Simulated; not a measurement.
# 6-layer 1T-CaCl2 (AA) in a perpendicular field

Aim: how the 6-layer 1T-CaCl2 (AA) screens a field along its normal, and what the field does to its bands. A positive field points along +c.

Program: an electronic-structure code. Level of theory: plane-wave DFT, PBE-D3(BJ), built-in PAW. Results are calculated unless marked as measured.

## (1) The starting structure

The cell holds 18 atoms: 12 Cl and 6 Ca. Cell: a = 3.762 Å, b = 3.762 Å, c = 100.984 Å, α = 90.0°, β = 90.0°, γ = 120.0°. Regions: layer 1: 1T-CaCl2, 3 atoms (2 Cl and 1 Ca); layer 2: 1T-CaCl2, 3 atoms (2 Cl and 1 Ca); layer 3: 1T-CaCl2, 3 atoms (2 Cl and 1 Ca); layer 4: 1T-CaCl2, 3 atoms (2 Cl and 1 Ca); layer 5: 1T-CaCl2, 3 atoms (2 Cl and 1 Ca); layer 6: 1T-CaCl2, 3 atoms (2 Cl and 1 Ca). Vacuum lies along c.

## (2) Relaxation

The starting cell is a guess, so the in-plane lattice and the atoms are relaxed first, with the slab cut off from its images along the normal.

Contents of input.yaml:

```yaml
crystal:
  lattice:
    - [3.762452, 0.0, 0.0]
    - [-1.881226, 3.2583790125, 0.0]
    - [0.0, 0.0, 100.9838849703]
  atoms:
    - { symbol: Cl, position: [0.6666666667, 0.3333333333, 0.3267848133] }
    - { symbol: Ca, position: [0.0, 0.0, 0.3428631914] }
    - { symbol: Cl, position: [0.3333333333, 0.6666666667, 0.3589415695] }
    - { symbol: Cl, position: [0.6666666667, 0.3333333333, 0.3896395368] }
    - { symbol: Ca, position: [0.0, 0.0, 0.4057179148] }
    - { symbol: Cl, position: [0.3333333333, 0.6666666667, 0.4217962929] }
    - { symbol: Cl, position: [0.6666666667, 0.3333333333, 0.4524942602] }
    - { symbol: Ca, position: [0.0, 0.0, 0.4685726383] }
    - { symbol: Cl, position: [0.3333333333, 0.6666666667, 0.4846510163] }
    - { symbol: Cl, position: [0.6666666667, 0.3333333333, 0.5153489837] }
    - { symbol: Ca, position: [0.0, 0.0, 0.5314273617] }
    - { symbol: Cl, position: [0.3333333333, 0.6666666667, 0.5475057398] }
    - { symbol: Cl, position: [0.6666666667, 0.3333333333, 0.5782037071] }
    - { symbol: Ca, position: [0.0, 0.0, 0.5942820852] }
    - { symbol: Cl, position: [0.3333333333, 0.6666666667, 0.6103604632] }
    - { symbol: Cl, position: [0.6666666667, 0.3333333333, 0.6410584305] }
    - { symbol: Ca, position: [0.0, 0.0, 0.6571368086] }
    - { symbol: Cl, position: [0.3333333333, 0.6666666667, 0.6732151867] }
  periodic: [true, true, false]
kpoints:
  mp_grid: { grid: [12, 12, 1] }
hamiltonian:
  xc: pbe
  dispersion: d3bj
scf:
  occupations: { method: fermi_dirac, width: 0.05 }
  convergence: { dr2_threshold: 1.0e-09 }
relax:
  f_tol: 0.004
  max_steps: 90
  cell: {}
output:
  write_potential: true
  write_density: true
  volumetric_format: npy
```

Command:

```
$ dft run input.yaml --threads 4 --pin off --max-ram 16384MiB --backend cpu --events-out ev --progress --plain --runs-dir out
```

Numbers of over 12 decimals in the logs are rounded to 6 here.

What it wrote:

```text
Warning: relax.cell: scf.convergence.dr2_threshold = 1e-9 eV is looser than the 8.89525873891e-11 eV advised for a relaxation that steers and ends on the stress (1e-10 eV for each atom of the cell: 18, times the square of relax.cell.stress_2d_tol = 0.05 N/m over 45.0 Å (the atoms' height at the walk's start and 5 Å past either face), 1.112e-2 GPa, over a crystal's default 0.05). What an SCF threshold leaves in a stress goes as its square root, and in the free energy as the threshold itself, and one threshold admits the most on a small cell: [figures from the program's tests cut] Set scf.convergence.dr2_threshold to 8.89525873891e-11 eV or tighter. [rest of the remark cut]
Engine: dft, aarch64-unknown-linux-gnu
Pseudopotentials: kind: paw
Pseudopotential: Cl, paw, valence charge 7, recommended cutoff 420 eV (normal), Cl.paw
Pseudopotential: Ca, paw, valence charge 10, recommended cutoff 420 eV (normal), Ca.paw
Functional definition: PBE
  parameter kappa = 0.804
  parameter beta = 0.066725
  exchange = pbe_x(kappa = kappa, mu = beta*pi^2/3)
  correlation = pbe_c(beta = beta)
Crystal: 18 atoms, lattice volume = 1238.011 Å³
Basis set: ecut = 420 eV, 24301 PW (Γ), exchange–correlation on 54×54×1350 points (8 copies of the dense FFT grid, shifted against one another)
Bands: 90, of which v1, the nominal top of the filled ones, is band 72 counted from 1 (71 counted from 0)
Symmetry: 12 space group operations
Space group: P-3m1 (ITA 164), of the structure as read, at distance tolerance 1.1e-4 Å
k-points: 19 of 144
Non-local potential: Cl, projectors of the file, l = 0: 2, l = 1: 2, l = 2: 2
Non-local potential: Ca, projectors of the file, l = 0: 3, l = 1: 2, l = 2: 2
PAW form: soft (Blöchl's): semilocal exchange-correlation on the pseudo side does not see the compensation charge
PAW one-centre angular grid: Cl, 110 points (default); XC on 64 Gauss nodes
PAW one-centre angular grid: Ca, 110 points (default); XC on 64 Gauss nodes
Initial density: superposition of atomic densities (neutral atoms: chi_scale 0, normalization atom), corrected by the library's trained network
Initial wavefunctions: pseudopotential atomic-orbital guess
Functional: x = pbe(κ = 0.804, μ = 0.219515), c = pbe(β = 0.066725)
SCF iter   1: F=—  HF=-23900.547580 eV  |F-HF|=—  |Δ(HF+E_count)|=         —  Δρ=3.54e-4  dr2=2.32e-3  ethr=1.77e-3  ⟨swp⟩=21.8  Hψ=15388  notcnv=0  defer=56
preconditioner: auto → Resta (q_TF=auto, 1.906 Å⁻¹)  ε∞=1.7  [insulator: Δε(μ)=4.974 eV  Ē_g=14.700 eV  σ=0.050 eV  W_gap=1.00  n_scr=60 (ndim 8)  ℏωp=12.1 eV  f_vac=0.623  D(μ)=0.00/eV (n_scr^D=0)  ε∞_Penn≈1.7  vacuum switching on, ρ_ref=1.6e-2 e/Å³]
SCF iter   2: F=—  HF=-23900.554949 eV  |F-HF|=—  |Δ(HF+E_count)|=   7.37e-3  Δρ=2.21e-4  dr2=5.08e-4  ethr=1.61e-6  ⟨swp⟩=3.8  Hψ=5057  notcnv=0  defer=153
SCF iter   3: F=—  HF=-23900.555361 eV  |F-HF|=—  |Δ(HF+E_count)|=   4.12e-4  Δρ=7.48e-5  dr2=5.23e-5  ethr=3.53e-7  ⟨swp⟩=2.4  Hψ=2852  notcnv=0  defer=153
SCF iter   4: F=—  HF=-23900.555480 eV  |F-HF|=—  |Δ(HF+E_count)|=   1.18e-4  Δρ=2.13e-5  dr2=6.95e-6  ethr=3.63e-8  ⟨swp⟩=2.9  Hψ=3021  notcnv=0  defer=153
SCF iter   5: F=—  HF=-23900.556025 eV  |F-HF|=—  |Δ(HF+E_count)|=   5.45e-4  Δρ=9.13e-6  dr2=1.64e-6  ethr=4.83e-9  ⟨swp⟩=2.6  Hψ=3057  notcnv=0  defer=153
SCF iter   6: F=—  HF=-23900.556025 eV  |F-HF|=—  |Δ(HF+E_count)|=   7.50e-8  Δρ=3.69e-6  dr2=1.29e-7  ethr=1.14e-9  ⟨swp⟩=3.1  Hψ=3001  notcnv=0  defer=153
SCF iter   7: F=—  HF=-23900.556025 eV  |F-HF|=—  |Δ(HF+E_count)|=   1.00e-7  Δρ=7.22e-7  dr2=1.11e-8  ethr=8.95e-11  ⟨swp⟩=2.7  Hψ=3218  notcnv=0  defer=153
SCF iter   8: F=-23900.556025 eV  HF=-23900.556025 eV  |F-HF|=2.45e-9  |Δ(HF+E_count)|=   1.24e-9  Δρ=2.27e-7  dr2=6.69e-10  ethr=1.00e-12  ⟨swp⟩=8.6  Hψ=13182  notcnv=0
SCF 1 converged in 8 iterations: F = -23900.556025 eV  dr2 = 6.69e-10
  greatest PAW one-centre occupation: 0.995 electrons in one spin orbital (limit 2), on the Ca atom at site 16 (counted from 0), in its partial waves of l = 0
relax step   1: F+E_penalty+E_count = -23900.55602492 eV  Δ(F+E_penalty+E_count) = +0.000e0 eV  max|allowed force component| = 3.407e-1 eV/Å  Δτ_max = 0.0000 Å  P = +14.152 N/m  Ω = 1238.011 Å³  fix = [c, alpha, beta]  reactions: c +0.000 N/m  (8 SCF iters, accepted)
Crystal: 18 atoms, lattice volume = 1361.574 Å³
Basis set: ecut = 420 eV, 26941 PW (Γ), exchange–correlation on 54×54×1350 points (8 copies of the dense FFT grid, shifted against one another)
Initial density: handed on by an earlier stage of this run
Initial wavefunctions: those handed on with the density
iter 1 solved again at ethr=2.09e-4 eV; its pass at ethr=3.10e-3 eV (dr2=3.01e-1 eV) is discarded
SCF iter   1: F=—  HF=-23901.590532 eV  |F-HF|=—  |Δ(HF+E_count)|=         —  Δρ=3.49e-3  dr2=2.94e-1  ethr=2.09e-4  ⟨swp⟩=5.7  Hψ=13395  notcnv=0  defer=4
preconditioner: auto → Resta (q_TF=auto, 1.876 Å⁻¹)  ε∞=1.9  [insulator: Δε(μ)=5.489 eV  Ē_g=10.593 eV  σ=0.050 eV  W_gap=1.00  n_scr=126 (ndim 8)  ℏωp=9.9 eV  f_vac=0.633  D(μ)=0.00/eV (n_scr^D=0)  ε∞_Penn≈1.9  vacuum switching on, ρ_ref=8.1e-3 e/Å³]
SCF iter   2: F=—  HF=-23901.530449 eV  |F-HF|=—  |Δ(HF+E_count)|=   6.01e-2  Δρ=1.68e-3  dr2=3.95e-2  ethr=2.04e-4  ⟨swp⟩=3.3  Hψ=3432  notcnv=0  defer=52
SCF iter   3: F=—  HF=-23901.527484 eV  |F-HF|=—  |Δ(HF+E_count)|=   2.97e-3  Δρ=5.42e-4  dr2=6.14e-3  ethr=2.75e-5  ⟨swp⟩=3.1  Hψ=3569  notcnv=0  defer=62
SCF iter   4: F=—  HF=-23901.528037 eV  |F-HF|=—  |Δ(HF+E_count)|=   5.54e-4  Δρ=1.26e-4  dr2=1.55e-4  ethr=4.27e-6  ⟨swp⟩=2.4  Hψ=2850  notcnv=0  defer=60
SCF iter   5: F=—  HF=-23901.528171 eV  |F-HF|=—  |Δ(HF+E_count)|=   1.33e-4  Δρ=2.40e-5  dr2=1.12e-5  ethr=1.08e-7  ⟨swp⟩=2.8  Hψ=3437  notcnv=0  defer=60
SCF iter   6: F=—  HF=-23901.528685 eV  |F-HF|=—  |Δ(HF+E_count)|=   5.14e-4  Δρ=6.37e-6  dr2=4.79e-7  ethr=7.79e-9  ⟨swp⟩=3.0  Hψ=3122  notcnv=0  defer=62
SCF iter   7: F=—  HF=-23901.528685 eV  |F-HF|=—  |Δ(HF+E_count)|=   4.04e-7  Δρ=1.90e-6  dr2=6.88e-8  ethr=3.32e-10  ⟨swp⟩=3.1  Hψ=3462  notcnv=0  defer=62
SCF iter   8: F=—  HF=-23901.528685 eV  |F-HF|=—  |Δ(HF+E_count)|=   3.08e-8  Δρ=6.67e-7  dr2=1.19e-8  ethr=4.78e-11  ⟨swp⟩=2.7  Hψ=2983  notcnv=0  defer=62
SCF iter   9: F=-23901.528685 eV  HF=-23901.528685 eV  |F-HF|=1.28e-9  |Δ(HF+E_count)|=   1.14e-9  Δρ=1.60e-7  dr2=4.14e-10  ethr=1.00e-12  ⟨swp⟩=8.3  Hψ=13308  notcnv=0
SCF 2 converged in 9 iterations: F = -23901.528685 eV  dr2 = 4.14e-10
  greatest PAW one-centre occupation: 0.995 electrons in one spin orbital (limit 2), on the Ca atom at site 13 (counted from 0), in its partial waves of l = 0
[...]
relax step  15: F+E_penalty+E_count = -23901.81852815 eV  Δ(F+E_penalty+E_count) = -2.794e-5 eV  max|allowed force component| = 2.521e-3 eV/Å  Δτ_max = 0.0112 Å  P = +0.029 N/m  Ω = 1453.742 Å³  energy of the carried Pulay correction = -1.135e-5 eV  fix = [c, alpha, beta]  reactions: c +0.000 N/m  (7 SCF iters, accepted)
relax step  16: F+E_penalty+E_count = -23901.81853702 eV  Δ(F+E_penalty+E_count) = -8.870e-6 eV  max|allowed force component| = 1.134e-3 eV/Å  Δτ_max = 0.0042 Å  P = +0.002 N/m  Ω = 1453.862 Å³  energy of the carried Pulay correction = -1.225e-5 eV  fix = [c, alpha, beta]  reactions: c +0.000 N/m  (6 SCF iters, accepted)
iter 1 solved again at ethr=7.41e-6 eV; its pass at ethr=3.10e-3 eV (dr2=1.07e-2 eV) is discarded
SCF iter   1: F=—  HF=-23901.817900 eV  |F-HF|=—  |Δ(HF+E_count)|=         —  Δρ=3.84e-6  dr2=5.80e-8  ethr=7.41e-6  ⟨swp⟩=8.1  Hψ=21896  notcnv=0  defer=16
eigensolver tolerance schedule: the retry pair's looser diagonalisation over-reported the residual by 184011.08 of it (diagonalisation noise at an unbounded share of the residual, at the tolerance the schedule requests for it); recorded, not acted on — ethr = c·dr2/N_el stays at c = 1.0e-1
preconditioner: auto → Resta (q_TF=auto, 1.856 Å⁻¹)  ε∞=1.8  [insulator: Δε(μ)=5.275 eV  Ē_g=10.531 eV  σ=0.050 eV  W_gap=1.00  n_scr=160 (ndim 8)  ℏωp=9.5 eV  f_vac=0.657  D(μ)=0.00/eV (n_scr^D=0)  ε∞_Penn≈1.8  vacuum switching on, ρ_ref=8.0e-3 e/Å³]
SCF iter   2: F=—  HF=-23901.818521 eV  |F-HF|=—  |Δ(HF+E_count)|=   6.21e-4  Δρ=2.14e-6  dr2=2.55e-8  ethr=4.03e-11  ⟨swp⟩=6.2  Hψ=7786  notcnv=0  defer=8
SCF iter   3: F=—  HF=-23901.818528 eV  |F-HF|=—  |Δ(HF+E_count)|=   6.86e-6  Δρ=1.48e-6  dr2=8.01e-9  ethr=1.77e-11  ⟨swp⟩=2.2  Hψ=2345  notcnv=0  defer=8
SCF iter   4: F=—  HF=-23901.818542 eV  |F-HF|=—  |Δ(HF+E_count)|=   1.45e-5  Δρ=7.34e-7  dr2=2.16e-9  ethr=5.56e-12  ⟨swp⟩=2.0  Hψ=2264  notcnv=0  defer=8
SCF iter   5: F=-23901.818550 eV  HF=-23901.818550 eV  |F-HF|=2.93e-8  |Δ(HF+E_count)|=   7.17e-6  Δρ=1.36e-7  dr2=1.09e-10  ethr=1.00e-12  ⟨swp⟩=22.7  Hψ=15261  notcnv=0
SCF 17 converged in 5 iterations: F = -23901.818550 eV  dr2 = 1.09e-10
relax step  17: F+E_penalty+E_count = -23901.81854967 eV  Δ(F+E_penalty+E_count) = -1.266e-5 eV  max|allowed force component| = 1.136e-3 eV/Å  Δτ_max = 0.0000 Å  P = +0.002 N/m  Ω = 1453.862 Å³  fix = [c, alpha, beta]  reactions: c +0.000 N/m  stress off target by 1.55e-3 N/m on what of the cell is left free  SCF on the basis re-selected at this cell (its energy is not comparable with the rows above)  (5 SCF iters)
basis re-selected at this cell: Δ(F+E_penalty+E_count) = -1.266e-5 eV, ΔP = -0.000 N/m vs the last step (what re-selecting the basis moved, of the pressure what is left beyond the Pulay correction that the steps carried, after the strain that the cell walked since its last selection, with what the two solves' SCF thresholds leave and, on support functions, any second-order correction that the steps lacked; it is no m [...]
WARN: The input density's exchange-correlation potential varies sharply where the density is thin. Do not read a vacuum level from v_tot or v_xc, or from such a field of the output density. On a cell that repeats whose density bears no net charge and no dipole along the vacuum's axis use v_es (v_loc + v_h of the components); under efield.dipole_correction with no amplitude use v_es + v_field, which holds any external [...]
SCF converged after 5 iterations
Free energy (F): -23901.818550 eV
Harris-Foulkes:  -23901.818550 eV  (|F-HF|=2.93e-8)
Internal energy: -23901.818550 eV  (E = F + TS)
E sigma→0 (E₀):  -23901.818550 eV
Fermi energy:    -5.223678 eV
--- Per-component energies (eV) ---
  E_band       = -2682.011965
  E_kinetic    = 3609.638045
  E_local      = -1813004.485913  (includes V_loc(G=0)·N_el)
  E_nonlocal   = 722.085743
  E_hartree    = 904421.391079
  E_xc         = -2117.481405
  E_vxc        = -2502.260992  (∫ρ·V_xc dr)
  E_paw        = -13061.956332  (= ΣΔE_a)
  E_vpaw       = -349.770937  (= ΣTr[D̂ρ^β])
  E_aug_tail   = 0.001046  (compensation charges beyond the density's cutoff)
  E_ewald      = 895532.608208
  E_disp       = -3.619020  (pairwise vdW)
  E_smearing   = -0.000000  (= −TS)
  E_closure    = -0.000000  (closes the sum)
  Σ components = -23901.818550   (vs F -23901.818550, Δ=0.00e0)
--- Forces (eV/Å), atoms counted from 1 ---
  atom   1  Cl     0.00000000    -0.00000000    -0.00026899
  atom   2  Ca    -0.00000000     0.00000000     0.00008168
  atom   3  Cl    -0.00000000     0.00000000    -0.00015069
  atom   4  Cl     0.00000000    -0.00000000     0.00030446
  atom   5  Ca    -0.00000000     0.00000000    -0.00001559
  atom   6  Cl    -0.00000000     0.00000000    -0.00008917
  atom   7  Cl     0.00000000    -0.00000000    -0.00030680
  atom   8  Ca    -0.00000000    -0.00000000    -0.00029604
  atom   9  Cl    -0.00000000     0.00000000     0.00113573
  atom  10  Cl    -0.00000000    -0.00000000    -0.00113573
  atom  11  Ca     0.00000000     0.00000000     0.00029604
  atom  12  Cl    -0.00000000     0.00000000     0.00030680
  atom  13  Cl    -0.00000000    -0.00000000     0.00008917
  atom  14  Ca    -0.00000000    -0.00000000     0.00001559
  atom  15  Cl     0.00000000     0.00000000    -0.00030446
  atom  16  Cl     0.00000000    -0.00000000     0.00015069
  atom  17  Ca     0.00000000    -0.00000000    -0.00008168
  atom  18  Cl    -0.00000000     0.00000000     0.00026899
  max |Σ_I F_I| component: 2.08e-17 eV/Å
--- 2D stress c σ (N/m, compression-positive) ---
        0.001547       0.000000      -0.000000
        0.000000       0.001547       0.000000
       -0.000000       0.000000       0.000000
  P = ½ c Tr σ = 0.0015 N/m
--- Band table (eV; the first three rows and the last of 19) ---
  k-point 0: bands = [... 68 lower, -8.2814, -8.1592, -7.9803, -7.8595, -2.2216, -2.1273, -1.9769 (-1.9769°), -1.8033, ... 14 higher]
  k-point 1: bands = [... 68 lower, -8.2430, -8.0992, -7.9682, -7.8768, -2.0486, -1.9752, -1.8833 (-1.8833°), -1.8429 (-1.8429°), ... 14 higher]
  k-point 2: bands = [... 68 lower, -8.1746, -8.0775, -7.9996, -7.9477, -2.0674, -2.0411, -2.0029, -1.9601, ... 14 higher]
  k-point 18: bands = [... 68 lower, -8.5142, -8.5142, -8.4648, -8.4648, -1.7169, -1.6502, -1.5528, -1.4415, ... 14 higher]
  ° read free of the cell's end (the report's vacuum.weakly_bound_levels)
--- Relaxed structure (15 steps of the walk, 15 accepted, 2 SCFs on fresh bases) ---
  F+E_penalty+E_count = -23901.81854967 eV   max|allowed force component| = 1.136e-3 eV/Å   (the final SCF, on the basis selected at the relaxed cell)
  cell:  # Å, volume = 1453.8616 Å³
    - [4.077277, 0.0, 0]
    - [-2.038638, 3.531025, 0]
    - [0, 0, 100.9838849703]
  atoms:
    - { symbol: Cl, position: [0.666667, 0.333333, 0.343864] }
    - { symbol: Ca, position: [0, 0, 0.357872] }
    - { symbol: Cl, position: [0.333333, 0.666667, 0.371799] }
    - { symbol: Cl, position: [0.666667, 0.333333, 0.400880] }
    - { symbol: Ca, position: [0, 0, 0.414791] }
    - { symbol: Cl, position: [0.333333, 0.666667, 0.428700] }
    - { symbol: Cl, position: [0.666667, 0.333333, 0.457689] }
    - { symbol: Ca, position: [0, 0, 0.471596] }
    - { symbol: Cl, position: [0.333333, 0.666667, 0.485501] }
    - { symbol: Cl, position: [0.666667, 0.333333, 0.514499] }
    - { symbol: Ca, position: [0, 0, 0.528404] }
    - { symbol: Cl, position: [0.333333, 0.666667, 0.542311] }
    - { symbol: Cl, position: [0.666667, 0.333333, 0.571300] }
    - { symbol: Ca, position: [0, 0, 0.585209] }
    - { symbol: Cl, position: [0.333333, 0.666667, 0.599120] }
    - { symbol: Cl, position: [0.666667, 0.333333, 0.628201] }
    - { symbol: Ca, position: [0, 0, 0.642128] }
    - { symbol: Cl, position: [0.333333, 0.666667, 0.656136] }
```

Run time: 12 min. Hardware: 4 threads of Arm Neoverse V1, shared host; peak memory 4 GiB; 48 min of CPU time.

The steps of the relaxation:

| step | energy less that of the first step (eV) | largest force component (eV/Å) | volume (Å³) |
| --- | --- | --- | --- |
| 1 | 0.0000 | 0.3407 | 1238.01 |
| 2 | -0.9727 | 0.1480 | 1361.57 |
| 3 | -1.1343 | 0.0829 | 1433.83 |
| 4 | -1.1611 | 0.0310 | 1440.15 |
| 5 | -1.1821 | 0.0258 | 1441.72 |
| 6 | -1.2040 | 0.0243 | 1442.52 |
| 7 | -1.2253 | 0.0121 | 1442.96 |
| 8 | -1.2434 | 0.0102 | 1444.91 |
| 9 | -1.2535 | 0.0152 | 1447.39 |
| 10 | -1.2549 | 0.0340 | 1450.41 |
| 11 | -1.2562 | 0.0214 | 1453.81 |
| 12 | -1.2567 | 0.0015 | 1451.98 |
| 13 | -1.2568 | 0.0004 | 1452.22 |
| 14* | -1.2625 | 0.0004 | 1452.22 |
| 15 | -1.2625 | 0.0025 | 1453.74 |
| 16 | -1.2625 | 0.0011 | 1453.86 |
| 17* | -1.2625 | 0.0011 | 1453.86 |

Relaxation steps marked * repeat the geometry before them on a plane-wave basis chosen anew for their cell, so energy and pressure can jump there.

Forces are held to the 12 operations that the run works with; a distortion that breaks them can't arise in this run.

| cell as run | before | after | change |
| --- | --- | --- | --- |
| a (Å) | 3.762 | 4.077 | +8.4 % |
| b (Å) | 3.762 | 4.077 | +8.4 % |

The atoms that moved most (Å, along periodic axes as changes of fractional coordinates times the final cell, across vacuum about the mean position):

| atom | dx | dy | dz | length |
| --- | --- | --- | --- | --- |
| Cl18 | 0.000 | 0.000 | -1.725 | 1.725 |
| Cl1 | 0.000 | 0.000 | 1.725 | 1.725 |
| Ca17 | 0.000 | 0.000 | -1.516 | 1.516 |
| Ca2 | 0.000 | 0.000 | 1.516 | 1.516 |
| Cl3 | 0.000 | 0.000 | 1.298 | 1.298 |
| Cl16 | 0.000 | 0.000 | -1.298 | 1.298 |
| Cl15 | 0.000 | 0.000 | -1.135 | 1.135 |
| Cl4 | 0.000 | 0.000 | 1.135 | 1.135 |

This step gave:

- gap on the k-mesh: 5.275 eV

The lattice constant a goes from 3.762 to 4.077 Å.

(Continued in part 2 of 3.)

[Logs are printed without paths, hosts, clocks, repeated set-up lines and the standing remarks that a program may print on its own settings, such as how far it seeks lower states.]

[Hosts, paths, dates, database ids (printed as entryN), source tags and the programs' standing remarks are cut or masked in the printed files.]

[Maps of the electrostatic potential energy from the program leave out the sawtooth potential of an applied field or a dipole correction, so their vacuum need not be flat; planar profiles and work functions include it.]
